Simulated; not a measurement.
# Electroresistance of NbB2/AlN/Mg, part 6 of 6

Both polarities of the barrier in NbB2/AlN/Mg, relaxed and compared. The lower electrode is NbB2 AlB2(0001), the upper one Mg hcp(0001); the barrier is AlN zinc blende(111) (whole bilayers). In the first transport cell, after relaxation, the nearest pair of electrode and barrier is B–N at 1.58 Å, along the normal, at the lower face and Mg–Al at 3.15 Å, at a slant, at the upper one. All share a net of side 3.11 Å, which strains the lower electrode by +0.0 %, the upper one by -2.5 % and the barrier by +0.0 %, against typed lattice constants near PBE's. The first steps treat the bulk electrodes alone.

PBE DFT, plane waves, PAW files (the session's first sound run).

So far. Step 9 (Conductance on a fine mesh, polarity Al face on the …): G = 5.0e11 S/m² (1/G = 2.01 Ω µm²), 0.43 times the step before of this kind. The largest error estimate is 91 %, from the mesh across the current. In the worse lead the potential repeats within 32 meV, which the program flags as too much for a lead, so G carries that doubt. Step 10 (Electroresistance): The two conductances carry error estimates of up to 81 % and 91 %, which the ratio inherits.

## (11) The same cell, other settings: output.transmission.temperature = 200.0

This step: PBE DFT, plane waves, PAW files; ballistic transmission by layer matching between semi-infinite leads; changed: output.transmission.temperature = 200.0.

System of this step: NbB2/AlN/Mg. The cell holds 42 atoms: 16 B, 7 Nb, 4 N, 4 Al and 11 Mg. Cell: a = 3.110 Å, b = 3.110 Å, c = 76.015 Å, α = 90.0°, β = 90.0°, γ = 120.0°. Regions: left electrode, 23 atoms (16 B and 7 Nb); barrier, 8 atoms (4 N and 4 Al); right electrode, 11 atoms (11 Mg). Vacuum lies along c.

It is meant to test how the leads' temperature enters. Where the input is shown as a difference, that is against the step before, not the twin.

Input file input.yaml:

```yaml
crystal:
  lattice:
    - [3.11, 0.0, 0.0]
    - [-1.555, 2.6933390058, 0.0]
    - [0.0, 0.0, 76.0149701632]
  atoms:
    - { symbol: B, position: [0.33333333, 0.66666667, 0.0920871242] }
    - { symbol: B, position: [0.66666667, 0.33333333, 0.0920871242] }
    - { symbol: Nb, position: [0.0, 0.0, 0.1139894795] }
    - { symbol: B, position: [0.33333333, 0.66666667, 0.1358918349] }
    - { symbol: B, position: [0.66666667, 0.33333333, 0.1358918349] }
    - { symbol: Nb, position: [0.0, 0.0, 0.1577941902] }
    - { symbol: B, position: [0.33333333, 0.66666667, 0.1796965455] }
    - { symbol: B, position: [0.66666667, 0.33333333, 0.1796965455] }
    - { symbol: Nb, position: [0.0, 0.0, 0.2015989008] }
    - { symbol: B, position: [0.33333333, 0.66666667, 0.2235012561] }
    - { symbol: B, position: [0.66666667, 0.33333333, 0.2235012561] }
    - { symbol: Nb, position: [0.0, 0.0, 0.2454036114] }
    - { symbol: B, position: [0.33333333, 0.66666667, 0.2673059667] }
    - { symbol: B, position: [0.66666667, 0.33333333, 0.2673059667] }
    - { symbol: Nb, position: [0.0, 0.0, 0.2892083221] }
    - { symbol: B, position: [0.33333333, 0.66666667, 0.3111106774] }
    - { symbol: B, position: [0.66666667, 0.33333333, 0.3111106774] }
    - { symbol: Nb, position: [0.0, 0.0, 0.3330130327] }
    - { symbol: B, position: [0.33333333, 0.66666667, 0.354915388] }
    - { symbol: B, position: [0.66666667, 0.33333333, 0.354915388] }
    - { symbol: Nb, position: [0.0, 0.0, 0.3768177433] }
    - { symbol: B, position: [0.33333333, 0.66666667, 0.401603924] }
    - { symbol: B, position: [0.66666667, 0.33333333, 0.395124563] }
    - { symbol: "N", position: [0.33333333, 0.66666667, 0.4224029751] }
    - { symbol: Al, position: [0.66666667, 0.33333333, 0.430131218] }
    - { symbol: "N", position: [0.66666667, 0.33333333, 0.455265856] }
    - { symbol: Al, position: [0.0, 0.0, 0.4635816001] }
    - { symbol: "N", position: [0.0, 0.0, 0.4887202635] }
    - { symbol: Al, position: [0.33333333, 0.66666667, 0.4970102672] }
    - { symbol: "N", position: [0.33333333, 0.66666667, 0.5221739405] }
    - { symbol: Al, position: [0.66666667, 0.33333333, 0.5309175622] }
    - { symbol: Mg, position: [0.0, 0.0, 0.5649640363] }
    - { symbol: Mg, position: [0.33333333, 0.66666667, 0.5992113899] }
    - { symbol: Mg, position: [0.0, 0.0, 0.633511555] }
    - { symbol: Mg, position: [0.33333333, 0.66666667, 0.6678117201] }
    - { symbol: Mg, position: [0.0, 0.0, 0.7021118852] }
    - { symbol: Mg, position: [0.33333333, 0.66666667, 0.7364120503] }
    - { symbol: Mg, position: [0.0, 0.0, 0.7707122154] }
    - { symbol: Mg, position: [0.33333333, 0.66666667, 0.8050123805] }
    - { symbol: Mg, position: [0.0, 0.0, 0.8393125456] }
    - { symbol: Mg, position: [0.33333333, 0.66666667, 0.8736127107] }
    - { symbol: Mg, position: [0.0, 0.0, 0.9079128758] }
kpoints:
  mp_grid: { grid: [12, 12, 1] }
scf:
  occupations: { method: fermi_dirac, width: 0.1 }
  max_iter: 150
hamiltonian:
  xc: pbe
output:
  transmission:
    kmesh: [12, 12]
    e_range: [-2, 3]
    de: 0.1
    leads: [[9, 12], [36, 38]]
    temperature: 200.0
  dos: { projected: true, e_range: [-6, 5], de: 0.05 }
  write_potential: true
  write_density: true
  volumetric_format: npy
```

Started as:

```
$ dft run input.yaml --threads 4 --pin off --max-ram 12288MiB --backend cpu --events-out ev --progress --plain --runs-dir out
```

Numbers of over 12 decimals in the logs are rounded to 6 here.

What it wrote:

```text
[...]
Crystal: 42 atoms, lattice volume = 636.723 Å³
Basis set: ecut = 420 eV, 12375 PW (Γ)
Bands: 183, of which v1, the nominal top of the filled ones, is band 141 counted from 1 (140 counted from 0)
Symmetry: 6 space group operations
[...]
k-points: 19 of 144 (time reversal used)
[...]
SCF iter   1: F=—  HF=-59232.896526 eV  |F-HF|=—  |Δ(HF+E_count)|=         —  Δρ=1.19e-2  dr2=6.94e2  ethr=1.77e-3  ⟨swp⟩=15.8  Hψ=24778  notcnv=0  defer=84
[...]
SCF iter  10: F=-59231.560789 eV  HF=-59231.560789 eV  |F-HF|=3.14e-8  |Δ(HF+E_count)|=   7.20e-9  Δρ=1.63e-6  dr2=4.00e-8  ethr=3.56e-11  ⟨swp⟩=20.1  Hψ=15623  notcnv=0
SCF 1 converged in 10 iterations: F = -59231.560789 eV  dr2 = 4.00e-8
[...]
transmission: 126 of 1254 steps passed
transmission: 252 of 1254 steps passed
[...]
transmission: 1254 of 1254 steps passed
[...]
SCF converged after 10 iterations
Free energy (F): -59231.560789 eV
[...]
Internal energy: -59231.143925 eV  (E = F + TS)
E sigma→0 (E₀):  -59231.352357 eV
Entropy (-TS):   -0.416864 eV (-9.925 meV/atom)
Fermi energy:    8.496584 eV
[...]
--- Band table (eV; the first three rows and the last of 19) ---
  k-point 0: bands = [... 137 lower, 7.2925, 7.3842, 7.5339, 7.5339, 7.8129, 8.0080, 8.0080, 8.0139, ... 38 higher]
  k-point 1: bands = [... 137 lower, 7.4054, 7.4642, 7.8478, 7.9140, 7.9523, 8.1561, 8.1932, 8.4095, ... 38 higher]
  k-point 2: bands = [... 137 lower, 7.7570, 7.8837, 7.9099, 8.0619, 8.3098, 8.3413, 8.4573, 8.5598, ... 38 higher]
  k-point 18: bands = [... 137 lower, 8.5293, 8.6072, 8.6845, 8.6929, 8.7052, 8.8040, 8.9113, 8.9887, ... 38 higher]
--- Transmission ---
  basis      : 73 plane waves across, 66 finite elements along
  points     : 19, standing for a mesh of 12 x 12
[...]
channels       : 1.326389e0 a spin
[...]
slowest decay  : 0.0129 /Å at (0.2500, 0.0000)
[...]
channels       : 8.402778e-1 a spin
[...]
slowest decay  : 0.0197 /Å at (0.1667, 0.1667)
  junction   : crystal 0 to crystal 1, 18.91 to 51.37 Å
    transmission   : 1.690512e-3 a spin
[...]
```

Run time: 2.1 min. Hardware: 4 threads of Intel Xeon Platinum 8223CL at 3.00GHz (Skylake/Cascade Lake), shared host; peak memory 4 GiB; 8.2 min of CPU time.

Numbers from this step:

```yaml
free_energy: -59231.5608 eV
fermi_energy: 8.497 eV
transmission_at_the_fermi_level_a_spin_zone_mean: 0.001691
channels_of_the_lower_lead: 1.326
channels_of_the_upper_lead: 0.8403
potential_step_in_the_lower_lead: 31.5 meV
potential_step_in_the_upper_lead: 13.2 meV
```

One spin. Table of transmission, zone mean by energy, zero at the Fermi level:

energy (eV), log10 transmission, zone mean and a bar from the least value:
```
    -2.00       -3.0 ########
    -1.90       -2.4 ##############
    -1.70       -3.5 ###
    -1.60       -3.5 ###
    -1.50       -3.8 
    -1.30       -3.5 ###
    -1.20       -3.5 ####
    -1.10       -3.4 ####
    -0.90       -3.4 #####
    -0.80       -3.3 #####
    -0.60       -3.2 ######
    -0.50       -3.2 ######
    -0.40       -3.2 ######
    -0.20       -3.1 #######
    -0.10       -2.6 ############
     0.00       -2.8 ##########
     0.20       -3.2 ######
     0.30       -3.4 ####
     0.40       -3.3 #####
     0.60       -3.3 ######
     0.70       -3.2 ######
     0.80       -3.2 #######
     1.00       -3.0 ########
     1.10       -2.9 #########
     1.20       -2.8 ##########
     1.40       -2.6 ############
     1.50       -2.4 ##############
     1.60       -2.1 #################
     1.80       -2.0 ##################
     1.90       -2.0 ##################
     2.10       -1.9 ###################
     2.20       -1.9 ###################
     2.30       -1.4 #######################
     2.50       -1.2 ##########################
     2.60       -1.2 ##########################
     2.70       -1.1 ###########################
     2.90       -1.0 ############################
     3.00       -0.8 ##############################
```

One spin. Table of open channels, zone mean by energy, zero at the Fermi level:

```csv
energy (eV),lower lead,upper lead
-2.00,0.229,0.840
-1.80,0.257,0.958
-1.50,0.312,0.965
-1.30,0.521,0.965
-1.00,0.785,1.05
-0.80,0.743,0.840
-0.60,1.03,0.715
-0.30,1.20,0.924
-0.10,1.33,1.01
0.00,1.33,0.840
0.10,1.35,0.882
0.40,1.75,0.979
0.60,1.92,0.854
0.90,2.08,1.35
1.10,1.97,1.31
1.30,2.12,1.23
1.60,1.66,1.23
1.80,1.72,1.19
2.00,1.68,1.30
2.30,2.15,1.38
2.50,1.98,1.38
2.80,2.17,1.57
3.00,1.77,1.47
```

Transmission over k1 and k2. At 0.0000 eV from the Fermi level.

Ten even steps from '0' (0.00 × 1e-2) to '9' (1.35 × 1e-2):
```
701001070000
010000010000
000000000000
000000000000
710009900017
000009690000
771000990001
000000000000
000000000000
000001000001
700007010010
070007070007
```
Columns: k1 (b1) from -0.5 to 0.417; rows upwards: k2 (b2) from -0.5 to 0.417.

Open channels of the lower lead over k1 and k2. At 0.0000 eV from the Fermi level.

Ten even steps from '0' (0.00) to '9' (5.00):
```
202442022222
220424022202
444044044422
242462642422
224426624422
000066966000
222442662442
222424626424
422444044044
220222042402
222222024420
022422022422
```
Columns: k1 (b1) from -0.5 to 0.417; rows upwards: k2 (b2) from -0.5 to 0.417.

Open channels of the upper lead over k1 and k2. At 0.0000 eV from the Fermi level.

Ten even steps from '0' (0.00) to '9' (3.00):
```
603333060000
333000333090
330333303300
330333330330
630333333036
603333333330
663033333303
303303333303
300330333303
309033300033
600006033330
663336663336
```
Columns: k1 (b1) from -0.5 to 0.417; rows upwards: k2 (b2) from -0.5 to 0.417.

Projected DOS an atom over height of the atomic layer and energy from the Fermi level. Layers: B2 Nb B2 Nb B2 Nb B2 Nb B2 Nb B2 Nb B2 Nb B B N Al N Al N Al N Al Mg Mg Mg Mg Mg Mg Mg Mg Mg Mg Mg; projections on atoms miss part of the total, and the computed bands can run out at the top of the range; a column is the mean of 3 neighbouring layers, the last of those left over.

Ten even steps from '_' (0.01 states/eV) to '@' (1.23 states/eV), each cell a mean:
```
................________
..::::::::::::::________
::--::----..::::________
++==--====......________
++%%++%%++......________
++@@++@@++____..________
--**--**--____..________
--**--**::____________..
::**--**::________......
::==--==::____..__......
..--::----____....______
--::..::..____..__......
::..__....____........::
::..__..--..____....::::
::......::....__::::::::
::::..::::..%%--::::::::
----::------@@==::::::::
**++==++==--##==........
--**++**==--**--::::::::
--##**##--======........
::--------==::..........
::----------::::........
```
Columns: height of the atomic layer (Å) from 8.66 to 67.7 (not evenly spaced); rows upwards: energy from the Fermi level (eV) from -6 to 5.

The temperature enters the conductance and not T(E) itself. This run's window or step doesn't suffice for the thermal average, so it gives no conductance.

## (12) Summary of results

```yaml
conductance_n_face_on_the_lower_electrode: 1.2e12 S/m²
conductance_al_face_on_the_lower_electrode: 5.0e11 S/m²
```

What this shows: The two polarities differ in conductance by a factor of 2.4, the better conductor being «N face on the lower electrode», a contrast that the error estimates leave in doubt. The polarity here is that of growth: the two cells are two junctions, and whether a field could switch one into the other isn't tested. In the second cell the nearest pairs are B–Al at 2.78 Å, at a slant, too long for a bond, and Mg–N at 2.04 Å, along the normal, so the ratio mixes polarity with an open interface. The distance between the electrodes differs too: it is 12.66 against 12.45 Å. The program's largest error estimate on these conductances is 91 %, from the mesh across the current, in the run that gave 5.0e11 S/m², so that value may be off by a large factor, and what is derived from it shares the doubt. In 2 of these 2 runs a lead's potential steps by more than 25 meV, which the program flags as too much. No spin-orbit coupling, phonons, disorder or image charges enter; the interfaces are ordered, one cell wide and lattice-matched by strain. Semilocal gaps are too small, which can bring a band edge of the barrier nearer to the Fermi level than it is.

[Logs are printed without paths, hosts, clocks, repeated set-up lines and the standing remarks that a program may print on its own settings, such as how far it seeks lower states.]

[Hosts, paths, dates, database ids (printed as entryN), source tags and the programs' standing remarks are cut or masked in the printed files.]
